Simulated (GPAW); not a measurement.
# Screening of a field by 2H-WSTe monolayer, part 2 of 2

Aim: the dipole that a field along the normal induces in 2H-WSTe monolayer.

GPAW 26.7.0; GPAW, PAW setups; layer in a repeated cell with vacuum, relaxation of atoms and in-plane cell (the session's first sound run).

So far. Step 8 (In a field): The dipole is now -0.0451 e Å, against -0.076 in the run without a field. Step 9 (Field on): The dipole is now -0.0142 e Å, against -0.076 in the run without a field.

## Step 10: Field on

Level of this step: GPAW, PAW setups; slab in vacuum (GPAW).

File run.py:

```python
import json
import numpy as np
from ase import Atoms
from gpaw import GPAW, PW
from gpaw.external import ConstantElectricField

slab = Atoms(
    ['Te', 'W', 'S'],
    positions=[
        [0.00000, 1.94113, 8.00000],
        [0.00000, 0.00000, 9.90808],
        [0.00000, 1.94113, 11.39144]],
    cell=[[3.36215, 0.0, 0.0], [-1.68107, 2.91171, 0.0], [0.0, 0.0, 19.3914]],
    pbc=[True, True, False])

slab.calc = GPAW(mode=PW(400), xc='PBE', kpts={'size': (9, 9, 1), 'gamma': True},
                 occupations={'name': 'fermi-dirac', 'width': 0.05}, nbands='160%',
                 convergence={'density': 1e-05}, maxiter=200,
                 poissonsolver={'dipolelayer': 'xy'},
                 external=ConstantElectricField(0.3, [0, 0, 1]),
                 symmetry={'tolerance': 1e-3}, txt='slab.txt')
result = {}
energy = slab.get_potential_energy()
fermi = slab.calc.get_fermi_level()
v = slab.calc.get_electrostatic_potential().mean((0, 1)) - fermi
n = slab.calc.get_pseudo_density().mean((0, 1))
L = slab.cell[2, 2]
z = np.arange(len(v)) * L / len(v)
low, high = slab.positions[:, 2].min(), slab.positions[:, 2].max()
below, above = np.interp([low - 5.8, high + 5.8], z, v)
slopes = [np.interp(x, z, np.gradient(v, z)) for x in (low - 5.8, high + 5.8)]
eps = np.array([[slab.calc.get_eigenvalues(k, s) for k in range(len(slab.calc.get_ibz_k_points()))]
                for s in range(slab.calc.get_number_of_spins())]) - fermi
top, bottom = eps[eps < 0].max(), eps[eps > 0].min()
dipole = slab.get_dipole_moment()[2]
print(f'energy {energy:.4f} eV, Fermi level {fermi:.4f} eV, dipole {dipole:.5f} e A')
print(f'potential 5.8 A off the faces, from the Fermi level: lower {below:.4f} eV, upper {above:.4f} eV')
print(f'slope of the potential there: lower {slopes[0]:.5f}, upper {slopes[1]:.5f} eV/A')
print(f'nearest levels on the mesh: {top:.4f} and {bottom:.4f} eV')
print('magnetic moment', round(slab.get_magnetic_moment(), 3))
result.update(energy=energy, fermi=fermi, dipole=dipole, below=below, above=above, slopes=slopes, edges=[top, bottom],
              z=z.tolist(), v=v.tolist(), n=n.tolist(), positions=slab.positions.tolist(),
              forces=slab.get_forces(apply_constraint=False).tolist(), moments=slab.get_magnetic_moments().tolist())
json.dump(result, open('result.json', 'w'))
```

On the command line:

```sh
$ OMP_NUM_THREADS=1 OPENBLAS_NUM_THREADS=1 python run.py
```

Output:

```text
energy -19.9889 eV, Fermi level 0.1113 eV, dipole 0.01668 e A
potential 5.8 A off the faces, from the Fermi level: lower 4.6124 eV, upper 4.3041 eV
slope of the potential there: lower -0.00000, upper -0.00004 eV/A
nearest levels on the mesh: -0.5849 and 0.6244 eV
magnetic moment 0.0
```

The job ended after 29 s (1 thread of AMD EPYC 9R14 (Zen 4), shared host; peak memory 0.26 GiB).

The electrostatic potential energy of an electron (without an applied field's), less the Fermi level, planar mean by z:

z (Å), electrostatic potential energy of an electron (without an applied field's), less the Fermi level, planar mean (eV) and a bar from the least value:
```
        0        4.5 ##############################
        1        4.6 ##############################
        2        4.6 ##############################
        3        4.6 ##############################
        4        4.6 ##############################
        5        4.6 ##############################
        6        4.3 ##############################
        7        0.1 #########################
        8      -23.6 
        9       -5.1 ####################
       10      -21.0 ###
       11      -10.2 ##############
       12       -2.2 #######################
       13        4.0 #############################
       14        4.3 ##############################
       15        4.3 ##############################
       16        4.3 ##############################
       17        4.3 ##############################
       18        4.3 ##############################
       19        4.3 ##############################
```

The dipole is now 0.0167 e Å, against -0.076 in the run without a field.

## Step 11: The series

The members are put on one axis.

This step: induced dipole against applied field (GPAW 26.7.0).

Dipole along the normal against field:

| field (V/Å) | dipole along the normal (e·Å) |
| --- | --- |
| -0.200 | -0.138 |
| -0.100 | -0.107 |
| -0.050 | -0.0913 |
| 0.000 | -0.0762 |
| 0.050 | -0.0605 |
| 0.100 | -0.0451 |
| 0.200 | -0.0142 |
| 0.300 | 0.0167 |

## Step 12: A changed run

One more run, with changed settings.

This step: GPAW, PAW setups; slab in vacuum (GPAW 26.7.0).

Changes to run.py since step 10:

```diff
@@ -4,3 +4,2 @@
 from gpaw import GPAW, PW
-from gpaw.external import ConstantElectricField
 
@@ -15,7 +14,6 @@
 
-slab.calc = GPAW(mode=PW(400), xc='PBE', kpts={'size': (9, 9, 1), 'gamma': True},
+slab.calc = GPAW(mode=PW(400), xc='PBE', kpts={'size': (1, 1, 1), 'gamma': True},
                  occupations={'name': 'fermi-dirac', 'width': 0.05}, nbands='160%',
-                 convergence={'density': 1e-05}, maxiter=200,
+                 convergence={'density': 1e-05}, maxiter=50,
                  poissonsolver={'dipolelayer': 'xy'},
-                 external=ConstantElectricField(0.3, [0, 0, 1]),
                  symmetry={'tolerance': 1e-3}, txt='slab.txt')
```

Output:

```text
energy -11.1174 eV, Fermi level 0.6725 eV, dipole -0.14840 e A
potential 5.8 A off the faces, from the Fermi level: lower 3.0716 eV, upper 5.8101 eV
slope of the potential there: lower -0.00021, upper 0.00001 eV/A
nearest levels on the mesh: -1.0214 and 1.0562 eV
magnetic moment 0.0
```

The job ended after 3.4 s (1 thread; peak memory 0.16 GiB).

The run finished. A setting was moved off its sound value on purpose, so it serves as a test and not as the result.

The fault put into the input: one k-point (kpts = [1, 1]).

The two runs compared:

| quantity | this run | sound run | difference |
| --- | --- | --- | --- |
| dipole along the normal (e·Å) | -0.14840 | -0.076186 | -0.0722 |
| upper work function (eV) | 5.8101 | 5.1071 | 0.703 |
| lower work function (eV) | 3.0716 | 3.7035 | -0.632 |
| upper ionisation energy (eV) | 6.8315 | 5.7152 | 1.12 |

The two runs differ clearly in the dipole along the normal: -0.148 e·Å against -0.0762 e·Å.

## Step 13: Results

* work function, upper and lower face (Fermi level placed in the gap by the smearing): 5.107 and 3.704 eV
* ionisation energy from the upper face (highest filled level on the mesh): 5.72 eV
* electron affinity from the upper face (lowest empty Kohn-Sham level on the mesh): 4.47 eV
* dipole along the normal: -0.0762 e Å
* induced dipole per field: 0.308 e Å per V/Å
* out-of-plane polarisability per area, α/(ε0 A): 5.70 Å

**Reading.** The field induces 0.308 e Å per V/Å, a polarisable thickness α/(ε0 A) of 5.70 Å beside 3.39 Å between the outermost nuclei. A perfect conductor would give the distance between its two image planes; a dielectric of thickness t gives t(1 - 1/ε). The two faces differ by 1.4 eV, the step that the slab's dipole makes (e p/(ε0 A) gives 1.4 eV), so the dipole layer is needed. The levels nearest the Fermi level on the mesh lie 1.25 eV apart, so the slab is gapped there: the smearing puts the Fermi level inside the gap, and from either face the ionisation energy is the work function plus 0.61 eV. Both are Kohn-Sham levels on the mesh, and semilocal gaps are too small, so the affinity tends to come out too large and the ionisation energy too small. The induced dipole is linear in the field over this range. With elements this heavy, spin-orbit coupling can move band edges by tenths of an eV. The relaxation of atoms and cell ran in a fully periodic cell without the dipole layer, so the atoms of this polar layer felt a small spurious field. The layer's cell and atoms come from the relaxation; spin-orbit coupling and temperature are left out.

[Logs are printed without paths, hosts, clocks, repeated set-up lines and the standing remarks that a program may print on its own settings, such as how far it seeks lower states.]

[Hosts, paths, dates, database ids (printed as entryN), source tags and the programs' standing remarks are cut or masked in the printed files.]
